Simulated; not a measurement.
# Simulated STM of Ag(111)-(2x2)-Tl surface alloy

What would an STM show on Ag(111)-(2x2)-Tl surface alloy at several biases?

Main program and level: unnamed code; plane-wave DFT, PBE, built-in PAW, in the first sound run; inputs show where later runs differ.

## 1. The structure

The cell holds 16 atoms: 15 Ag and 1 Tl. Cell: a = 5.784 Å, b = 5.784 Å, c = 24.384 Å, α = 90.0°, β = 90.0°, γ = 60.0°. Vacuum lies along c.

## 2. Relaxing the slab

The structure is relaxed first, because levels and dipoles at a surface follow the positions of the outer atoms.

File input.yaml:

```yaml
crystal:
  lattice:
    - [5.7841334701, 0.0, 0.0]
    - [2.8920667351, 5.009206524, 0.0]
    - [0.0, 0.0, 24.384087803]
  atoms:
    - { symbol: Ag, position: [0.0, 0.0, 0.3485879836] }
    - { symbol: Ag, position: [0.0, 0.5, 0.3485879836] }
    - { symbol: Ag, position: [0.5, 0.0, 0.3485879836] }
    - { symbol: Ag, position: [0.5, 0.5, 0.3485879836] }
    - { symbol: Ag, position: [0.16666667, 0.16666667, 0.4454282928] }
    - { symbol: Ag, position: [0.16666667, 0.66666667, 0.4454282928] }
    - { symbol: Ag, position: [0.66666667, 0.16666667, 0.4454282928] }
    - { symbol: Ag, position: [0.66666667, 0.66666667, 0.4454282928] }
    - { symbol: Ag, position: [0.33333333, 0.33333333, 0.5422686019] }
    - { symbol: Ag, position: [0.33333333, 0.83333333, 0.5422686019] }
    - { symbol: Ag, position: [0.83333333, 0.33333333, 0.5422686019] }
    - { symbol: Ag, position: [0.83333333, 0.83333333, 0.5422686019] }
    - { symbol: Ag, position: [0.0, 0.0, 0.6391089111] }
    - { symbol: Ag, position: [0.0, 0.5, 0.6391089111] }
    - { symbol: Ag, position: [0.5, 0.0, 0.6391089111] }
    - { symbol: Tl, position: [0.5, 0.5, 0.6514120164] }
kpoints:
  mp_grid: { grid: [6, 6, 1] }
hamiltonian:
  xc: pbe
scf:
  occupations: { method: fermi_dirac, width: 0.1 }
  convergence: { dr2_threshold: 1.0e-08 }
efield:
  axis: 3
  dipole_correction: true
  ramp_position: 0.97
  ramp_width: 0.06
relax:
  f_tol: 0.015
  max_steps: 90
  constraints: [{ sites: [0, 1, 2, 3, 4, 5, 6, 7] }]
output:
  write_potential: true
  write_density: true
  volumetric_format: npy
```

Started as:

```
> dft run input.yaml --threads 4 --pin off --max-ram 12288MiB --backend cpu --events-out ev --progress --plain --runs-dir out
```

Numbers of over 12 decimals in the logs are rounded to 6 here.

The program printed:

```text
Engine: dft, x86_64-unknown-linux-gnu
Pseudopotentials: kind: paw
Pseudopotential: Ag, paw, valence charge 19, recommended cutoff 420 eV (normal), Ag.paw
Pseudopotential: Tl, paw, valence charge 13, recommended cutoff 420 eV (normal), Tl.paw
Functional definition: PBE
  parameter kappa = 0.804
  parameter beta = 0.066725
  exchange = pbe_x(kappa = kappa, mu = beta*pi^2/3)
  correlation = pbe_c(beta = beta)
Crystal: 16 atoms, lattice volume = 706.503 Å³
Basis set: ecut = 420 eV, 13821 PW (Γ), exchange–correlation on 80×80×360 points (8 copies of the dense FFT grid, shifted against one another)
Bands: 179, of which v1, the nominal top of the filled ones, is band 149 counted from 1 (148 counted from 0)
Symmetry: 6 space group operations
Space group: P3m1 (ITA 156), of the structure as read, at distance tolerance 8.9e-5 Å
k-points: 7 of 36 (time reversal used)
Non-local potential: Ag, projectors of the file, l = 0: 3, l = 1: 2, l = 2: 2, l = 3: 1
Non-local potential: Tl, projectors of the file, l = 0: 2, l = 1: 2, l = 2: 2, l = 3: 1
PAW form: soft (Blöchl's): semilocal exchange-correlation on the pseudo side does not see the compensation charge
PAW one-centre angular grid: Ag, 590 points (default); XC on 64 Gauss nodes
PAW one-centre angular grid: Tl, 590 points (default); XC on 64 Gauss nodes
Initial density: superposition of atomic densities (neutral atoms: chi_scale 0, normalization atom), corrected by the library's trained network
Initial wavefunctions: pseudopotential atomic-orbital guess
Functional: x = pbe(κ = 0.804, μ = 0.219515), c = pbe(β = 0.066725)
SCF iter   1: F=—  HF=-125299.806517 eV  |F-HF|=—  |Δ(HF+E_count)|=         —  Δρ=1.16e-3  dr2=1.70e-1  ethr=1.77e-3  p=0.034 e·Å  D=8.73e-3 V/Å  ΔV_dip=-0.21 eV  dr2_dipole=7.98e-2  V_vac-E_F(+/−)=4.17/4.39 eV  ⟨swp⟩=6.6  Hψ=4887  notcnv=0  defer=87
efield: sawtooth ramp at fractional position 0.9700 (set: `efield.ramp_position`, or a place that a band, a saddle search or an elastic batch's reference lends), width 0.0600; the density the first Hamiltonian is built on has a dipole p = 0.034 e·Å; the dipole correction subtracts the counter field D = 8.73e-3 V/Å, which shifts the + side's vacuum level by -0.21 eV against the − side's; the planar-averaged density in the ramp window peaks in size at 1.3e-5 e/Å³
preconditioner: auto → LDOS  [metal: Δε(μ)=0.162 eV  Ē_g=9.469 eV  σ=0.100 eV  W_gap=0.38  n_scr=150 (ndim 8)  ℏωp=18.6 eV  f_vac=0.566  D(μ)=6.69/eV (n_scr^D=28)  β→1.0]
SCF iter   2: F=—  HF=-125299.825126 eV  |F-HF|=—  |Δ(HF+E_count)|=   1.86e-2  Δρ=1.03e-3  dr2=1.51e-2  ethr=5.72e-5  p=0.030 e·Å  D=7.65e-3 V/Å  ΔV_dip=-0.19 eV  dr2_dipole=4.91e-3  V_vac-E_F(+/−)=4.25/4.43 eV  ⟨swp⟩=2.0  Hψ=2129  notcnv=0  defer=116
SCF iter   3: F=—  HF=-125299.824380 eV  |F-HF|=—  |Δ(HF+E_count)|=   7.46e-4  Δρ=8.30e-4  dr2=7.17e-3  ethr=5.06e-6  p=0.027 e·Å  D=6.89e-3 V/Å  ΔV_dip=-0.17 eV  dr2_dipole=1.36e-3  V_vac-E_F(+/−)=4.26/4.43 eV  ⟨swp⟩=2.7  Hψ=2159  notcnv=0  defer=116
SCF iter   4: F=—  HF=-125299.823055 eV  |F-HF|=—  |Δ(HF+E_count)|=   1.32e-3  Δρ=9.01e-5  dr2=1.35e-4  ethr=2.41e-6  p=0.026 e·Å  D=6.61e-3 V/Å  ΔV_dip=-0.16 eV  dr2_dipole=3.20e-5  V_vac-E_F(+/−)=4.27/4.43 eV  ⟨swp⟩=2.0  Hψ=1710  notcnv=0  defer=116
SCF iter   5: F=—  HF=-125299.822958 eV  |F-HF|=—  |Δ(HF+E_count)|=   9.77e-5  Δρ=4.32e-5  dr2=2.72e-5  ethr=4.53e-8  p=0.025 e·Å  D=6.47e-3 V/Å  ΔV_dip=-0.16 eV  dr2_dipole=1.43e-6  V_vac-E_F(+/−)=4.27/4.43 eV  ⟨swp⟩=3.0  Hψ=1961  notcnv=0  defer=116
SCF iter   6: F=—  HF=-125299.822969 eV  |F-HF|=—  |Δ(HF+E_count)|=   1.09e-5  Δρ=1.13e-5  dr2=3.99e-6  ethr=9.14e-9  p=0.025 e·Å  D=6.42e-3 V/Å  ΔV_dip=-0.16 eV  dr2_dipole=3.31e-7  V_vac-E_F(+/−)=4.27/4.43 eV  ⟨swp⟩=2.0  Hψ=1761  notcnv=0  defer=116
SCF iter   7: F=—  HF=-125299.823110 eV  |F-HF|=—  |Δ(HF+E_count)|=   1.41e-4  Δρ=6.42e-6  dr2=3.99e-7  ethr=1.34e-9  p=0.025 e·Å  D=6.41e-3 V/Å  ΔV_dip=-0.16 eV  dr2_dipole=7.24e-9  V_vac-E_F(+/−)=4.27/4.43 eV  ⟨swp⟩=2.0  Hψ=1748  notcnv=0  defer=117
SCF iter   8: F=—  HF=-125299.823110 eV  |F-HF|=—  |Δ(HF+E_count)|=   4.81e-8  Δρ=2.01e-6  dr2=3.95e-8  ethr=1.34e-10  p=0.025 e·Å  D=6.41e-3 V/Å  ΔV_dip=-0.16 eV  dr2_dipole=4.20e-9  V_vac-E_F(+/−)=4.27/4.43 eV  ⟨swp⟩=2.0  Hψ=1853  notcnv=0  defer=117
SCF iter   9: F=-125299.823110 eV  HF=-125299.823110 eV  |F-HF|=7.33e-9  |Δ(HF+E_count)|=   7.66e-8  Δρ=7.09e-7  dr2=4.33e-9  ethr=3.36e-12  p=0.025 e·Å  D=6.41e-3 V/Å  ΔV_dip=-0.16 eV  dr2_dipole=1.77e-12  V_vac-E_F(+/−)=4.27/4.43 eV  ⟨swp⟩=9.0  Hψ=7640  notcnv=0
SCF 1 converged in 9 iterations: F = -125299.823110 eV  dr2 = 4.33e-9
  greatest PAW one-centre occupation: 1.000 electrons in one spin orbital (limit 2), on the Ag atom at site 11 (counted from 0), in its partial waves of l = 0
relax step   1: F+E_penalty+E_count = -125299.82310983 eV  Δ(F+E_penalty+E_count) = +0.000e0 eV  max|allowed force component| = 4.991e-1 eV/Å  Δτ_max = 0.0000 Å  (9 SCF iters, accepted)
Initial density: handed on by an earlier stage of this run
Initial wavefunctions: those handed on with the density
iter 1 solved again at ethr=6.09e-6 eV; its pass at ethr=3.10e-3 eV (dr2=1.82e-2 eV) is discarded
SCF iter   1: F=—  HF=-125299.906042 eV  |F-HF|=—  |Δ(HF+E_count)|=         —  Δρ=1.83e-3  dr2=1.64e-2  ethr=6.09e-6  p=0.025 e·Å  D=6.41e-3 V/Å  ΔV_dip=-0.16 eV  dr2_dipole=1.58e-4  V_vac-E_F(+/−)=4.29/4.44 eV  ⟨swp⟩=2.1  Hψ=4869  notcnv=0  defer=116
efield: sawtooth ramp at fractional position 0.9700 (set: `efield.ramp_position`, or a place that a band, a saddle search or an elastic batch's reference lends), width 0.0600; the density the first Hamiltonian is built on has a dipole p = 0.025 e·Å; the dipole correction subtracts the counter field D = 6.41e-3 V/Å, which shifts the + side's vacuum level by -0.16 eV against the − side's; the planar-averaged density in the ramp window peaks in size at 8.5e-7 e/Å³
preconditioner: auto → LDOS  [metal: Δε(μ)=0.089 eV  Ē_g=9.406 eV  σ=0.100 eV  W_gap=0.21  n_scr=150 (ndim 8)  ℏωp=18.6 eV  f_vac=0.563  D(μ)=6.68/eV (n_scr^D=28)  β→1.0]
SCF iter   2: F=—  HF=-125299.905715 eV  |F-HF|=—  |Δ(HF+E_count)|=   3.27e-4  Δρ=1.07e-3  dr2=1.35e-2  ethr=5.50e-6  p=0.036 e·Å  D=9.17e-3 V/Å  ΔV_dip=-0.22 eV  dr2_dipole=2.20e-3  V_vac-E_F(+/−)=4.22/4.44 eV  ⟨swp⟩=2.0  Hψ=2030  notcnv=0  defer=116
SCF iter   3: F=—  HF=-125299.902995 eV  |F-HF|=—  |Δ(HF+E_count)|=   2.72e-3  Δρ=2.91e-4  dr2=9.32e-4  ethr=4.52e-6  p=0.034 e·Å  D=8.71e-3 V/Å  ΔV_dip=-0.21 eV  dr2_dipole=1.88e-4  V_vac-E_F(+/−)=4.23/4.44 eV  ⟨swp⟩=2.1  Hψ=1852  notcnv=0  defer=116
[...]
SCF 3 converged in 9 iterations: F = -125299.941840 eV  dr2 = 1.26e-9
relax step   3: F+E_penalty+E_count = -125299.94184014 eV  Δ(F+E_penalty+E_count) = -3.875e-2 eV  max|allowed force component| = 1.204e-1 eV/Å  Δτ_max = 0.1949 Å  (9 SCF iters, accepted)
[...]
relax step   4: F+E_penalty+E_count = -125299.95231607 eV  Δ(F+E_penalty+E_count) = -1.048e-2 eV  max|allowed force component| = 2.463e-2 eV/Å  Δτ_max = 0.2000 Å  (9 SCF iters, accepted)
SCF iter   1: F=—  HF=-125299.952769 eV  |F-HF|=—  |Δ(HF+E_count)|=         —  Δρ=1.98e-4  dr2=1.21e-3  ethr=3.30e-6  p=0.070 e·Å  D=1.80e-2 V/Å  ΔV_dip=-0.44 eV  dr2_dipole=5.45e-4  V_vac-E_F(+/−)=4.02/4.46 eV  ⟨swp⟩=3.1  Hψ=2371  notcnv=0  defer=110
efield: sawtooth ramp at fractional position 0.9700 (set: `efield.ramp_position`, or a place that a band, a saddle search or an elastic batch's reference lends), width 0.0600; the density the first Hamiltonian is built on has a dipole p = 0.070 e·Å; the dipole correction subtracts the counter field D = 1.80e-2 V/Å, which shifts the + side's vacuum level by -0.44 eV against the − side's; the planar-averaged density in the ramp window peaks in size at 9.6e-7 e/Å³
preconditioner: auto → LDOS  [metal: Δε(μ)=0.163 eV  Ē_g=9.304 eV  σ=0.100 eV  W_gap=0.37  n_scr=150 (ndim 8)  ℏωp=18.6 eV  f_vac=0.556  D(μ)=6.45/eV (n_scr^D=26)  β→1.0]
SCF iter   2: F=—  HF=-125299.952754 eV  |F-HF|=—  |Δ(HF+E_count)|=   1.44e-5  Δρ=9.05e-5  dr2=9.73e-5  ethr=4.06e-7  p=0.068 e·Å  D=1.74e-2 V/Å  ΔV_dip=-0.42 eV  dr2_dipole=1.50e-5  V_vac-E_F(+/−)=4.04/4.46 eV  ⟨swp⟩=2.0  Hψ=1998  notcnv=0  defer=110
SCF iter   3: F=—  HF=-125299.952754 eV  |F-HF|=—  |Δ(HF+E_count)|=   4.42e-7  Δρ=8.17e-5  dr2=8.67e-5  ethr=3.27e-8  p=0.067 e·Å  D=1.72e-2 V/Å  ΔV_dip=-0.42 eV  dr2_dipole=1.02e-8  V_vac-E_F(+/−)=4.04/4.46 eV  ⟨swp⟩=2.7  Hψ=2106  notcnv=0  defer=110
SCF iter   4: F=—  HF=-125299.952710 eV  |F-HF|=—  |Δ(HF+E_count)|=   4.34e-5  Δρ=1.05e-5  dr2=9.94e-7  ethr=2.91e-8  p=0.067 e·Å  D=1.72e-2 V/Å  ΔV_dip=-0.42 eV  dr2_dipole=2.04e-8  V_vac-E_F(+/−)=4.04/4.46 eV  ⟨swp⟩=2.0  Hψ=1770  notcnv=0  defer=110
SCF iter   5: F=—  HF=-125299.952758 eV  |F-HF|=—  |Δ(HF+E_count)|=   4.78e-5  Δρ=4.56e-6  dr2=1.83e-7  ethr=3.34e-10  p=0.067 e·Å  D=1.72e-2 V/Å  ΔV_dip=-0.42 eV  dr2_dipole=1.40e-8  V_vac-E_F(+/−)=4.04/4.46 eV  ⟨swp⟩=3.0  Hψ=2476  notcnv=0  defer=110
SCF iter   6: F=—  HF=-125299.952758 eV  |F-HF|=—  |Δ(HF+E_count)|=   1.28e-7  Δρ=1.56e-6  dr2=3.87e-8  ethr=6.15e-11  p=0.067 e·Å  D=1.72e-2 V/Å  ΔV_dip=-0.42 eV  dr2_dipole=3.76e-9  V_vac-E_F(+/−)=4.04/4.46 eV  ⟨swp⟩=2.0  Hψ=1765  notcnv=0  defer=110
SCF iter   7: F=-125299.952758 eV  HF=-125299.952758 eV  |F-HF|=2.28e-9  |Δ(HF+E_count)|=   2.87e-8  Δρ=4.00e-7  dr2=2.31e-9  ethr=3.36e-12  p=0.067 e·Å  D=1.72e-2 V/Å  ΔV_dip=-0.42 eV  dr2_dipole=8.87e-11  V_vac-E_F(+/−)=4.04/4.46 eV  ⟨swp⟩=8.4  Hψ=7294  notcnv=0
SCF 5 converged in 7 iterations: F = -125299.952758 eV  dr2 = 2.31e-9
relax step   5: F+E_penalty+E_count = -125299.95275840 eV  Δ(F+E_penalty+E_count) = -4.423e-4 eV  max|allowed force component| = 3.638e-3 eV/Å  Δτ_max = 0.0276 Å  (7 SCF iters, accepted)
NSCF: frozen V_eff on 7 k-points
the band table was solved once a step of the walk had ended and its energy, with any forces and stress, was formed, with the checks that follow a solve (5802 applications of the Hamiltonian). They found nothing against the state; the energy, forces and stress were not computed again (output.eigenvalues in the input reference)
WARN: The output density's exchange-correlation potential varies sharply where the density is thin. Do not read a vacuum level from v_tot or v_xc, or from such a field of the output density. On a cell that repeats whose density bears no net charge and no dipole along the vacuum's axis use v_es (v_loc + v_h of the components); under efield.dipole_correction with no amplitude use v_es + v_field, which holds any externa [...]
SCF converged after 7 iterations
Free energy (F): -125299.952758 eV
Harris-Foulkes:  -125299.952758 eV  (|F-HF|=2.28e-9)
Internal energy: -125299.740548 eV  (E = F + TS)
E sigma→0 (E₀):  -125299.846653 eV
Entropy (-TS):   -0.212210 eV (-13.263 meV/atom)
Fermi energy:    4.183878 eV
Dipole field:    D = 0.017227 V/Å  (p = 0.067260 e·Å, saw-weighted, corrected)
Work function:   Φ+ = 4.0397 eV   Φ− = 4.4598 eV
Levels:          The Fermi level and band energies are counted from a zero that moves with the ramp; work functions are not
--- Per-component energies (eV) ---
  E_band       = -7308.423217
  E_kinetic    = 8242.884023
  E_local      = -460078.588496  (includes V_loc(G=0)·N_el)
  E_nonlocal   = 1519.038300
  E_hartree    = 226559.382168
  E_xc         = -2999.219404
  E_vxc        = -3659.144317  (∫ρ·V_xc dr)
  E_paw        = -68698.058015  (= ΣΔE_a)
  E_vpaw       = -6452.199415  (= ΣTr[D̂ρ^β])
  E_aug_tail   = 0.004913  (compensation charges beyond the density's cutoff)
  E_efield     = 0.000579  (sawtooth field / dipole correction)
  E_vefield    = 0.832809  (∫n·V_field dr)
  E_ewald      = 170154.815384
  E_smearing   = -0.212210  (= −TS)
  E_closure    = -0.000000  (closes the sum)
  Σ components = -125299.952758   (vs F -125299.952758, Δ=0.00e0)
--- Forces (eV/Å), atoms counted from 1 ---
  atom   1  Ag    -0.00486367    -0.00280804    -0.16691615
  atom   2  Ag     0.00000000     0.00561608    -0.16691615
  atom   3  Ag     0.00486367    -0.00280804    -0.16691615
  atom   4  Ag     0.00000000    -0.00000000    -0.16809901
  atom   5  Ag     0.00000000    -0.00000000     0.15858799
  atom   6  Ag    -0.02460547     0.01420597     0.17137050
  atom   7  Ag    -0.00000000    -0.02841195     0.17137050
  atom   8  Ag     0.02460547     0.01420597     0.17137050
  atom   9  Ag     0.00054743     0.00031606     0.00119557
  atom  10  Ag    -0.00000000    -0.00063211     0.00119557
  atom  11  Ag    -0.00054743     0.00031606     0.00119557
  atom  12  Ag     0.00000000    -0.00000000    -0.00031471
  atom  13  Ag    -0.00008802    -0.00005082    -0.00116208
  atom  14  Ag     0.00000000     0.00010164    -0.00116208
  atom  15  Ag     0.00008802    -0.00005082    -0.00116208
  atom  16  Tl    -0.00000000     0.00000000    -0.00363800
  max |Σ_I F_I| component: 2.29e-7 eV/Å
--- Band table (eV; the first three rows and the last of 7) ---
  k-point 0: bands = [... 145 lower, 4.0331, 4.0331, 4.2999, 4.6833, 4.6833, 5.0386, 5.2878, 5.2990, ... 26 higher]
  k-point 1: bands = [... 145 lower, 3.3253, 3.9134, 3.9452, 4.2494, 4.4517, 4.4787, 4.8169, 5.4161, ... 26 higher]
  k-point 2: bands = [... 145 lower, 2.8080, 3.5207, 3.8181, 3.8403, 4.3087, 4.3490, 5.1092, 5.4997, ... 26 higher]
  k-point 6: bands = [... 145 lower, 1.5913, 2.4769, 3.0282, 3.0690, 4.5010, 5.0680, 5.1022, 6.4302, ... 26 higher]
--- Relaxed structure (5 steps of the walk, 5 accepted, 0 SCFs on fresh bases) ---
  F+E_penalty+E_count = -125299.95275840 eV   max|allowed force component| = 3.638e-3 eV/Å
  atoms:
    - { symbol: Ag, position: [0.0, 0.0, 0.348588] }
    - { symbol: Ag, position: [0.0, 0.5, 0.348588] }
    - { symbol: Ag, position: [0.5, 0, 0.348588] }
    - { symbol: Ag, position: [0.5, 0.5, 0.348588] }
    - { symbol: Ag, position: [0.166667, 0.166667, 0.445428] }
    - { symbol: Ag, position: [0.166667, 0.666667, 0.445428] }
    - { symbol: Ag, position: [0.666667, 0.166667, 0.445428] }
    - { symbol: Ag, position: [0.666667, 0.666667, 0.445428] }
    - { symbol: Ag, position: [0.334514, 0.334514, 0.543890] }
    - { symbol: Ag, position: [0.334514, 0.830973, 0.543890] }
    - { symbol: Ag, position: [0.830973, 0.334514, 0.543890] }
    - { symbol: Ag, position: [0.833333, 0.833333, 0.543818] }
    - { symbol: Ag, position: [1.2878190962986062e-6, 1.2878190962985946e-6, 0.641580] }
    - { symbol: Ag, position: [1.2878190963627745e-6, 0.499997, 0.641580] }
    - { symbol: Ag, position: [0.499997, 1.2878190962985827e-6, 0.641580] }
    - { symbol: Tl, position: [0.5, 0.5, 0.674663] }
```

Wall time 76 s (4 threads of Intel Xeon Platinum 8375C at 2.90GHz (Ice Lake), shared host); peak memory 2.8 GiB.

Relaxation path:

```
step  energy less that of the first step (eV)  largest force component (eV/Å)
   1                                   0.0000                          0.4991
   2                                  -0.0800                          0.2614
   3                                  -0.1187                          0.1204
   4                                  -0.1292                          0.0246
   5                                  -0.1296                          0.0036
```

The run keeps the 6 symmetry operations that it works with, so distortions that break them were not tested.

The atoms that moved most (Å):

```csv
atom,dx,dy,dz,length
Tl16,0.000,0.000,0.567,0.567
Ag14,0.000,0.000,0.060,0.060
Ag15,0.000,0.000,0.060,0.060
Ag13,0.000,0.000,0.060,0.060
Ag9,0.010,0.006,0.040,0.041
Ag10,0.000,-0.012,0.040,0.041
Ag11,-0.010,0.006,0.040,0.041
Ag12,0.000,0.000,0.038,0.038
```

This step gave:

```yaml
energy_at_zero_smearing: -125299.8467 eV
work_function_upper_face: 4.040 eV
work_function_lower_face: 4.460 eV
dipole_along_the_normal: 0.06726 e·Å
step_between_the_vacuum_levels: -0.4201 eV
```

The relaxation took 5 steps and lowered the energy by 0.13 eV; the largest force on the free atoms ends at 0.0036 eV/Å.

The work function of the upper face is 4.04 eV.

(Continued in part 2 of 3.)

[Logs are printed without paths, hosts, clocks, repeated set-up lines and the standing remarks that a program may print on its own settings, such as how far it seeks lower states.]

[Hosts, paths, dates, database ids (printed as entryN), source tags and the programs' standing remarks are cut or masked in the printed files.]
